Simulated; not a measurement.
## Y2CBr2: complex band structure

Aim: relax a made-up compound, Y2CBr2, and see how good a tunnel barrier it would be. It is built by putting Y for Lu, Br for Cl in the Lu2CCl2 structure of space group R-3m, with the volume rescaled by atomic radii. The parent structure comes from the Materials Project.

Main program and level: unnamed code; PBE DFT, plane waves, PAW files, in the first sound run; inputs show where later runs differ.

The structure was built from a prototype and need not be the compound's stable phase.

### Step 1. The structure

It takes space group R-3m (No. 166, trigonal). Conventional cell: a = 3.710 Å, b = 3.710 Å, c = 28.403 Å, α = 90.00°, β = 90.00°, γ = 120.00°. Nearest to Y lie 3 C at 2.52 Å and 3 Br at 2.78 Å. C has 6 Y at 2.52 Å nearest. Nearest to Br lie 3 Y at 2.78 Å. It derives from Lu2CCl2. Y for Lu, Br for Cl in the Lu2CCl2 structure of space group R-3m. Farther neighbours and most contacts between anions are not listed.

### Step 2. Cell and atoms at rest

The substituted atoms don't fit the parent's cell, so cell and atoms relax together. A small smearing keeps the run stable in case the gap closes on the way.

File input.yaml:

```yaml
crystal:
  lattice:
    - [1.8551779118, 1.0710874668, 9.4678236191]
    - [-1.8551779118, 1.0710874668, 9.4678236191]
    - [0.0, -2.1421749335, 9.4678236191]
  atoms:
    - { symbol: "Y", position: [0.11974589, 0.11974589, 0.11974589] }
    - { symbol: "Y", position: [0.88025411, 0.88025411, 0.88025411] }
    - { symbol: C, position: [0.5, 0.5, 0.5] }
    - { symbol: Br, position: [0.72379356, 0.72379356, 0.72379356] }
    - { symbol: Br, position: [0.27620644, 0.27620644, 0.27620644] }
kpoints:
  mp_grid: { grid: [6, 6, 6] }
scf:
  occupations: { method: gaussian, width: 0.03 }
hamiltonian:
  xc: pbe
output:
  forces: true
  stress: true
relax:
  f_tol: 0.02
  max_steps: 60
  cell: {}
```

Launch:

```
> dft run input.yaml --threads 2 --pin off --max-ram 4096MiB --backend cpu --events-out ev --progress --plain --runs-dir out
```

Numbers of over 12 decimals in the logs are rounded to 6 here.

The log of the run:

```text
basis.fft_grid_basis auto: the FFT boxes are laid along the combinations [[1, 0, -1], [0, 1, -1], [0, 0, 1]] of the cell's own vectors, 3.710, 3.710 and 9.707 Å long. The dense box has 25×25×72 points. Along the cell's own vectors, as sized, it would have 72×72×72, 8.29 times as many. Of the 12 symmetry operations that the crystal satisfies within crystal.symmetry.tolerance (time reversal apart; of a slab, those that [...]
Engine: dft, aarch64-unknown-linux-gnu
Pseudopotentials: kind: paw
Pseudopotential: Y, paw, valence charge 11, recommended cutoff 420 eV (normal), Y.paw
Pseudopotential: C, paw, valence charge 4, recommended cutoff 420 eV (normal), C.paw
Pseudopotential: Br, paw, valence charge 7, recommended cutoff 420 eV (normal), Br.paw
Functional definition: PBE
  parameter kappa = 0.804
  parameter beta = 0.066725
  exchange = pbe_x(kappa = kappa, mu = beta*pi^2/3)
  correlation = pbe_c(beta = beta)
Crystal: 5 atoms, lattice volume = 112.879 Å³
Basis set: ecut = 420 eV, 2239 PW (Γ), FFT grids on a1−a3, a2−a3, a3, exchange–correlation on 50×50×144 points (8 copies of the dense FFT grid, shifted against one another)
Bands: 25, of which v1, the nominal top of the filled ones, is band 20 counted from 1 (19 counted from 0)
Symmetry: 12 space group operations
Space group: R-3m (ITA 166), of the structure as read, at distance tolerance 4.8e-5 Å
k-points: 32 of 216
Non-local potential: Y, projectors of the file, l = 0: 3, l = 1: 2, l = 2: 2, l = 3: 1
Non-local potential: C, projectors of the file, l = 0: 2, l = 1: 2, l = 2: 1
Non-local potential: Br, projectors of the file, l = 0: 2, l = 1: 2, l = 2: 2
PAW form: soft (Blöchl's): semilocal exchange-correlation on the pseudo side does not see the compensation charge
PAW one-centre angular grid: Y, 590 points (default); XC on 64 Gauss nodes
PAW one-centre angular grid: C, 110 points (default); XC on 64 Gauss nodes
PAW one-centre angular grid: Br, 110 points (default); XC on 64 Gauss nodes
Initial density: superposition of atomic densities (neutral atoms: chi_scale 0, normalization atom), corrected by the library's trained network
Initial wavefunctions: pseudopotential atomic-orbital guess
Functional: x = pbe(κ = 0.804, μ = 0.219515), c = pbe(β = 0.066725)
SCF iter   1: F=—  HF=-13521.011079 eV  |F-HF|=—  |Δ(HF+E_count)|=         —  Δρ=1.60e-3  dr2=3.03e-3  ethr=1.77e-3  ⟨swp⟩=7.1  Hψ=4110  notcnv=0
preconditioner: auto → Resta (q_TF=auto, 2.295 Å⁻¹)  ε∞=4.6  [insulator: Δε(μ)=0.684 eV  Ē_g=8.988 eV  σ=0.030 eV  W_gap=1.00  n_scr=30 (ndim 8)  ℏωp=17.1 eV  f_vac=0.028  D(μ)=0.00/eV (n_scr^D=0)  ε∞_Penn≈4.6]
SCF iter   2: F=—  HF=-13521.011134 eV  |F-HF|=—  |Δ(HF+E_count)|=   5.50e-5  Δρ=8.47e-4  dr2=7.47e-4  ethr=7.57e-6  ⟨swp⟩=2.5  Hψ=1788  notcnv=0  defer=6
SCF iter   3: F=—  HF=-13521.011523 eV  |F-HF|=—  |Δ(HF+E_count)|=   3.89e-4  Δρ=2.49e-4  dr2=1.38e-4  ethr=1.87e-6  ⟨swp⟩=2.0  Hψ=1306  notcnv=0  defer=6
SCF iter   4: F=—  HF=-13521.011544 eV  |F-HF|=—  |Δ(HF+E_count)|=   2.10e-5  Δρ=9.67e-5  dr2=1.71e-5  ethr=3.44e-7  ⟨swp⟩=2.0  Hψ=1088  notcnv=0  defer=6
SCF iter   5: F=—  HF=-13521.011557 eV  |F-HF|=—  |Δ(HF+E_count)|=   1.33e-5  Δρ=5.51e-5  dr2=5.37e-6  ethr=4.28e-8  ⟨swp⟩=2.1  Hψ=1114  notcnv=0  defer=6
SCF iter   6: F=—  HF=-13521.011557 eV  |F-HF|=—  |Δ(HF+E_count)|=   1.97e-8  Δρ=1.22e-5  dr2=1.39e-7  ethr=1.34e-8  ⟨swp⟩=2.0  Hψ=1088  notcnv=0  defer=6
SCF iter   7: F=-13521.011558 eV  HF=-13521.011558 eV  |F-HF|=1.89e-8  |Δ(HF+E_count)|=   2.86e-7  Δρ=2.47e-6  dr2=1.01e-8  ethr=2.50e-10  ⟨swp⟩=5.0  Hψ=3061  notcnv=0
SCF 1 converged in 7 iterations: F = -13521.011558 eV  dr2 = 1.01e-8
  greatest PAW one-centre occupation: 0.993 electrons in one spin orbital (limit 2), on the Y atom at site 1 (counted from 0), in its partial waves of l = 0
relax step   1: F+E_penalty+E_count = -13521.01155772 eV  Δ(F+E_penalty+E_count) = +0.000e0 eV  max|allowed force component| = 1.126e0 eV/Å  Δτ_max = 0.0000 Å  P = +6.430 GPa  Ω = 112.879 Å³  (7 SCF iters, dr2 threshold 1.00e-7 eV, accepted)
Crystal: 5 atoms, lattice volume = 127.811 Å³
Basis set: ecut = 420 eV, 2487 PW (Γ), FFT grids on a1−a3, a2−a3, a3, exchange–correlation on 50×50×144 points (8 copies of the dense FFT grid, shifted against one another)
Initial density: handed on by an earlier stage of this run
Initial wavefunctions: those handed on with the density
SCF iter   1: F=—  HF=-13521.508860 eV  |F-HF|=—  |Δ(HF+E_count)|=         —  Δρ=1.37e-2  dr2=1.91e0  ethr=3.10e-3  ⟨swp⟩=8.5  Hψ=4031  notcnv=0
preconditioner: auto → Resta (q_TF=auto, 2.248 Å⁻¹)  ε∞=4.4  [insulator: Δε(μ)=0.828 eV  Ē_g=8.719 eV  σ=0.030 eV  W_gap=1.00  n_scr=30 (ndim 8)  ℏωp=16.1 eV  f_vac=0.053  D(μ)=0.00/eV (n_scr^D=0)  ε∞_Penn≈4.4]
SCF iter   2: F=—  HF=-13521.142972 eV  |F-HF|=—  |Δ(HF+E_count)|=   3.66e-1  Δρ=6.67e-3  dr2=2.79e-1  ethr=3.10e-3  ⟨swp⟩=2.3  Hψ=1255  notcnv=0  defer=31
SCF iter   3: F=—  HF=-13521.082225 eV  |F-HF|=—  |Δ(HF+E_count)|=   6.07e-2  Δρ=4.09e-3  dr2=4.54e-2  ethr=6.98e-4  ⟨swp⟩=2.5  Hψ=1463  notcnv=0  defer=32
SCF iter   4: F=—  HF=-13521.074487 eV  |F-HF|=—  |Δ(HF+E_count)|=   7.74e-3  Δρ=1.97e-3  dr2=7.08e-3  ethr=1.14e-4  ⟨swp⟩=2.0  Hψ=1217  notcnv=0  defer=32
SCF iter   5: F=—  HF=-13521.074307 eV  |F-HF|=—  |Δ(HF+E_count)|=   1.80e-4  Δρ=3.78e-4  dr2=2.65e-4  ethr=1.77e-5  ⟨swp⟩=2.0  Hψ=1442  notcnv=0  defer=32
SCF iter   6: F=—  HF=-13521.074589 eV  |F-HF|=—  |Δ(HF+E_count)|=   2.82e-4  Δρ=1.17e-4  dr2=5.73e-5  ethr=6.62e-7  ⟨swp⟩=2.4  Hψ=1265  notcnv=0  defer=32
SCF iter   7: F=—  HF=-13521.074595 eV  |F-HF|=—  |Δ(HF+E_count)|=   6.40e-6  Δρ=2.25e-5  dr2=8.49e-7  ethr=1.43e-7  ⟨swp⟩=2.0  Hψ=1036  notcnv=0  defer=32
SCF iter   8: F=-13521.074599 eV  HF=-13521.074599 eV  |F-HF|=2.03e-7  |Δ(HF+E_count)|=   3.30e-6  Δρ=6.04e-6  dr2=9.76e-8  ethr=1.25e-9  ⟨swp⟩=5.0  Hψ=2941  notcnv=0
SCF 2 converged in 8 iterations: F = -13521.074599 eV  dr2 = 9.76e-8
relax step   2: F+E_penalty+E_count = -13521.07459883 eV  Δ(F+E_penalty+E_count) = -6.304e-2 eV  max|allowed force component| = 1.373e0 eV/Å  Δτ_max = 0.1195 Å  P = -2.829 GPa  Ω = 127.811 Å³  energy of the carried Pulay correction = -4.359e-3 eV  (8 SCF iters, dr2 threshold 5.00e-7 eV, accepted)
Crystal: 5 atoms, lattice volume = 128.487 Å³
Basis set: ecut = 420 eV, 2523 PW (Γ), FFT grids on a1−a3, a2−a3, a3, exchange–correlation on 50×50×144 points (8 copies of the dense FFT grid, shifted against one another)
iter 1 solved again at ethr=2.23e-3 eV; its pass at ethr=3.10e-3 eV (dr2=8.92e-1 eV) is discarded
[...]
SCF iter   6: F=—  HF=-13520.786576 eV  |F-HF|=—  |Δ(HF+E_count)|=   4.60e-5  Δρ=2.46e-5  dr2=1.82e-6  ethr=6.32e-8  ⟨swp⟩=2.0  Hψ=1122  notcnv=0  defer=32
SCF iter   7: F=-13520.786579 eV  HF=-13520.786579 eV  |F-HF|=1.88e-7  |Δ(HF+E_count)|=   2.55e-6  Δρ=7.31e-6  dr2=1.12e-7  ethr=1.25e-9  ⟨swp⟩=5.1  Hψ=3035  notcnv=0
SCF 3 converged in 7 iterations: F = -13520.786579 eV  dr2 = 1.12e-7
relax step   3: F+E_penalty+E_count = -13520.78657890 eV  Δ(F+E_penalty+E_count) = +2.880e-1 eV  max|allowed force component| = 2.040e0 eV/Å  Δτ_max = 0.1923 Å  P = -5.343 GPa  Ω = 128.487 Å³  energy of the carried Pulay correction = -4.544e-3 eV  (7 SCF iters, dr2 threshold 5.00e-7 eV, rejected (line search))
[... from here on, the SCF cycles and remarks between the steps are left out ...]
relax step   4: F+E_penalty+E_count = -13521.25993047 eV  Δ(F+E_penalty+E_count) = -1.853e-1 eV  max|allowed force component| = 1.122e-1 eV/Å  Δτ_max = 0.0922 Å  P = -0.939 GPa  Ω = 125.881 Å³  energy of the carried Pulay correction = -3.827e-3 eV  (11 SCF iters, accepted)
relax step   5: F+E_penalty+E_count = -13521.27871110 eV  Δ(F+E_penalty+E_count) = -1.878e-2 eV  max|allowed force component| = 7.963e-2 eV/Å  Δτ_max = 0.0090 Å  P = +0.139 GPa  Ω = 124.292 Å³  energy of the carried Pulay correction = -3.381e-3 eV  (6 SCF iters, dr2 threshold 5.00e-7 eV, accepted)
relax step   6: F+E_penalty+E_count = -13521.28153856 eV  Δ(F+E_penalty+E_count) = -2.827e-3 eV  max|allowed force component| = 1.125e-2 eV/Å  Δτ_max = 0.0394 Å  P = +0.205 GPa  Ω = 125.762 Å³  energy of the carried Pulay correction = -3.793e-3 eV  (7 SCF iters, dr2 threshold 3.96e-7 eV, accepted)
relax step   7: F+E_penalty+E_count = -13521.28255711 eV  Δ(F+E_penalty+E_count) = -1.019e-3 eV  max|allowed force component| = 1.837e-2 eV/Å  Δτ_max = 0.0349 Å  P = +0.058 GPa  Ω = 127.449 Å³  energy of the carried Pulay correction = -4.260e-3 eV  (7 SCF iters, dr2 threshold 2.76e-7 eV, accepted)
relax step   8: F+E_penalty+E_count = -13521.28255467 eV  Δ(F+E_penalty+E_count) = +2.434e-6 eV  max|allowed force component| = 1.932e-3 eV/Å  Δτ_max = 0.0139 Å  P = +0.013 GPa  Ω = 128.094 Å³  energy of the carried Pulay correction = -4.437e-3 eV  (7 SCF iters, dr2 threshold 3.94e-8 eV, accepted)
relax step   9: F+E_penalty+E_count = -13521.29180388 eV  Δ(F+E_penalty+E_count) = -9.249e-3 eV  max|allowed force component| = 2.295e-3 eV/Å  Δτ_max = 0.0000 Å  P = +0.097 GPa  Ω = 128.094 Å³  stress off target by 1.81e-1 GPa  SCF on the basis re-selected at this cell (its energy is not comparable with the rows above)  (6 SCF iters)
relax step  10: F+E_penalty+E_count = -13521.29257793 eV  Δ(F+E_penalty+E_count) = -7.740e-4 eV  max|allowed force component| = 3.206e-3 eV/Å  Δτ_max = 0.0418 Å  P = +0.046 GPa  Ω = 129.992 Å³  energy of the carried Pulay correction = -5.480e-4 eV  (7 SCF iters, dr2 threshold 8.20e-8 eV, accepted)
relax step  11: F+E_penalty+E_count = -13521.29251443 eV  Δ(F+E_penalty+E_count) = +6.349e-5 eV  max|allowed force component| = 1.893e-3 eV/Å  Δτ_max = 0.0287 Å  P = +0.017 GPa  Ω = 131.317 Å³  energy of the carried Pulay correction = -9.582e-4 eV  (7 SCF iters, dr2 threshold 1.82e-8 eV, accepted)
relax step  12: F+E_penalty+E_count = -13521.29238130 eV  Δ(F+E_penalty+E_count) = +1.331e-4 eV  max|allowed force component| = 9.687e-4 eV/Å  Δτ_max = 0.0112 Å  P = +0.003 GPa  Ω = 131.851 Å³  energy of the carried Pulay correction = -1.130e-3 eV  (9 SCF iters, accepted)
Basis set: ecut = 420 eV, 2567 PW (Γ), FFT grids on a1−a3, a2−a3, a3, exchange–correlation on 54×54×150 points (8 copies of the dense FFT grid, shifted against one another)
iter 1 solved again at ethr=8.07e-7 eV; its pass at ethr=3.10e-3 eV (dr2=3.23e-4 eV) is discarded
SCF iter   1: F=—  HF=-13521.293614 eV  |F-HF|=—  |Δ(HF+E_count)|=         —  Δρ=6.23e-5  dr2=1.01e-6  ethr=8.07e-7  ⟨swp⟩=3.8  Hψ=6371  notcnv=0
preconditioner: auto → Resta (q_TF=auto, 2.236 Å⁻¹)  ε∞=4.5  [insulator: Δε(μ)=0.890 eV  Ē_g=8.527 eV  σ=0.030 eV  W_gap=1.00  n_scr=30 (ndim 8)  ℏωp=15.8 eV  f_vac=0.127  D(μ)=0.00/eV (n_scr^D=0)  ε∞_Penn≈4.5]
SCF iter   2: F=—  HF=-13521.293627 eV  |F-HF|=—  |Δ(HF+E_count)|=   1.31e-5  Δρ=3.21e-5  dr2=2.45e-7  ethr=2.53e-9  ⟨swp⟩=2.9  Hψ=1550  notcnv=0
SCF iter   3: F=—  HF=-13521.293629 eV  |F-HF|=—  |Δ(HF+E_count)|=   2.04e-6  Δρ=1.58e-5  dr2=4.04e-8  ethr=6.12e-10  ⟨swp⟩=2.0  Hψ=1120  notcnv=0
SCF iter   4: F=—  HF=-13521.293629 eV  |F-HF|=—  |Δ(HF+E_count)|=   6.13e-7  Δρ=4.77e-7  dr2=2.13e-10  ethr=1.01e-10  ⟨swp⟩=2.3  Hψ=1135  notcnv=0
SCF iter   5: F=-13521.293629 eV  HF=-13521.293629 eV  |F-HF|=2.00e-11  |Δ(HF+E_count)|=  5.09e-10  Δρ=1.26e-7  dr2=1.54e-11  ethr=1.00e-12  ⟨swp⟩=5.3  Hψ=3215  notcnv=0
SCF 13 converged in 5 iterations: F = -13521.293629 eV  dr2 = 1.54e-11
relax step  13: F+E_penalty+E_count = -13521.29362935 eV  Δ(F+E_penalty+E_count) = -1.248e-3 eV  max|allowed force component| = 9.173e-4 eV/Å  Δτ_max = 0.0000 Å  P = +0.005 GPa  Ω = 131.851 Å³  stress off target by 1.23e-2 GPa  SCF on the basis re-selected at this cell (its energy is not comparable with the rows above)  (5 SCF iters)
basis re-selected at this cell: Δ(F+E_penalty+E_count) = -1.248e-3 eV, ΔP = +0.002 GPa vs the last step (what re-selecting the basis moved, of the pressure what is left beyond the Pulay correction that the steps carried, after the strain that the cell walked since its last selection, with what the two solves' SCF thresholds leave and, on support functions, any second-order correction that the steps lacked; it is no measure of the basis error at this ecutwfc). The dense FFT grid was sized anew with the basis: this SCF ran on 27×27×75 points, the steps before it on 27×27×72, so part of this shift can come from that change (see relax.cell in the input reference). [rest of the remark cut]
SCF converged after 5 iterations
Free energy (F): -13521.293629 eV
Harris-Foulkes:  -13521.293629 eV  (|F-HF|=2.00e-11)
Internal energy: -13521.293629 eV  (E = F + TS)
E sigma→0 (E₀):  -13521.293629 eV
Fermi energy:    6.339069 eV
--- Per-component energies (eV) ---
  E_band       = -298.876564
  E_kinetic    = 964.078533
  E_local      = -3175.124491  (includes V_loc(G=0)·N_el)
  E_nonlocal   = 266.233294
  E_hartree    = 1224.211428
  E_xc         = -925.605852
  E_vxc        = -667.293559  (∫ρ·V_xc dr)
  E_paw        = -10242.361592  (= ΣΔE_a)
  E_vpaw       = -135.193133  (= ΣTr[D̂ρ^β])
  E_aug_tail   = 0.000012  (compensation charges beyond the density's cutoff)
  E_ewald      = -1632.724960
  E_smearing   = -0.000000  (= −TS)
  E_closure    = -0.000000  (closes the sum)
  Σ components = -13521.293629   (vs F -13521.293629, Δ=0.00e0)
--- Forces (eV/Å), atoms counted from 1 ---
  atom   1  Y      0.00000000    -0.00000000    -0.00091729
  atom   2  Y      0.00000000     0.00000000     0.00091729
  atom   3  C     -0.00000000    -0.00000000     0.00000000
  atom   4  Br     0.00000000     0.00000000     0.00069332
  atom   5  Br     0.00000000    -0.00000000    -0.00069332
  max |Σ_I F_I| component: 4.34e-19 eV/Å
--- Stress (GPa, compression-positive) ---
        0.000905       0.000000       0.000000
        0.000000       0.000905       0.000000
        0.000000       0.000000       0.012285
  P = ⅓ Tr σ = 0.0047 GPa (0.047 kbar)
--- Relaxed structure (11 steps of the walk, 10 accepted, 2 SCFs on fresh bases) ---
  F+E_penalty+E_count = -13521.29362935 eV   max|allowed force component| = 9.173e-4 eV/Å   (the final SCF, on the basis selected at the relaxed cell)
  cell:  # Å, volume = 131.8515 Å³
    - [1.884786, 1.088182, 10.714463]
    - [-1.884786, 1.088182, 10.714463]
    - [0, -2.176363, 10.714463]
  atoms:
    - { symbol: Y, position: [0.125213, 0.125213, 0.125213] }
    - { symbol: Y, position: [0.874787, 0.874787, 0.874787] }
    - { symbol: C, position: [0.5, 0.5, 0.5] }
    - { symbol: Br, position: [0.731755, 0.731755, 0.731755] }
    - { symbol: Br, position: [0.268245, 0.268245, 0.268245] }
```

Run time: 32 s. Hardware: 2 threads of Arm Neoverse V2, shared host; peak memory 0.44 GiB; 62 s of CPU time.

Relaxation path:

```
step  energy less that of the first step (eV)  largest force component (eV/Å)  pressure (GPa)  volume (Å³)
   1                                   0.0000                          1.1256            6.43       112.88
   2                                  -0.0630                          1.3735           -2.83       127.81
   3                                   0.2250                          2.0405           -5.34       128.49
   4                                  -0.2484                          0.1122           -0.94       125.88
   5                                  -0.2672                          0.0796            0.14       124.29
   6                                  -0.2700                          0.0113            0.20       125.76
   7                                  -0.2710                          0.0184            0.06       127.45
   8                                  -0.2710                          0.0019            0.01       128.09
  9*                                  -0.2802                          0.0023            0.10       128.09
  10                                  -0.2810                          0.0032            0.05       129.99
  11                                  -0.2810                          0.0019            0.02       131.32
  12                                  -0.2808                          0.0010            0.00       131.85
 13*                                  -0.2821                          0.0009            0.00       131.85
```

Relaxation steps marked * repeat the geometry before them on a plane-wave basis chosen anew for their cell, so energy and pressure can jump there. Relaxation step 3 was tried and not accepted.

Forces are held to the 12 operations that the run works with; a distortion that breaks them can't arise in this run.

```
     cell as run  before   after   change
           a (Å)   9.707  10.933  +12.6 %
           b (Å)   9.707  10.933  +12.6 %
           c (Å)   9.707  10.933  +12.6 %
           α (°)   22.04   19.85   -9.9 %
           β (°)   22.04   19.85   -9.9 %
           γ (°)   22.04   19.85   -9.9 %
volume (Å³/atom)   22.58   26.37  +16.8 %
```

The atoms that moved most (Å, as changes of fractional coordinates times the final cell):

```
atom     dx     dy      dz  length
 Br5  0.000  0.000  -0.256   0.256
 Br4  0.000  0.000   0.256   0.256
  Y1  0.000  0.000   0.176   0.176
  Y2  0.000  0.000  -0.176   0.176
```

The relaxed structure:

```xyz
5
Lattice="1.8848 1.0882 10.7145 -1.8848 1.0882 10.7145 0.0000 -2.1764 10.7145" Properties=species:S:1:pos:R:3 pbc="T T T"
Y     0.0000    0.0000    4.0248
Y     0.0000    0.0000   28.1186
C     0.0000    0.0000   16.0717
Br    0.0000    0.0000   23.5211
Br    0.0000    0.0000    8.6223
```

Numbers from this step:

```yaml
free_energy: -13521.2936 eV
fermi_energy: 6.339 eV
pressure: 0.004699 GPa
```

The largest force component on a free atom ends at 9.2e-4 eV/Å.

[end of part 1 of 4]

[Logs are printed without paths, hosts, clocks, repeated set-up lines and the standing remarks that a program may print on its own settings, such as how far it seeks lower states.]

[Hosts, paths, dates, database ids (printed as entryN), source tags and the programs' standing remarks are cut or masked in the printed files.]
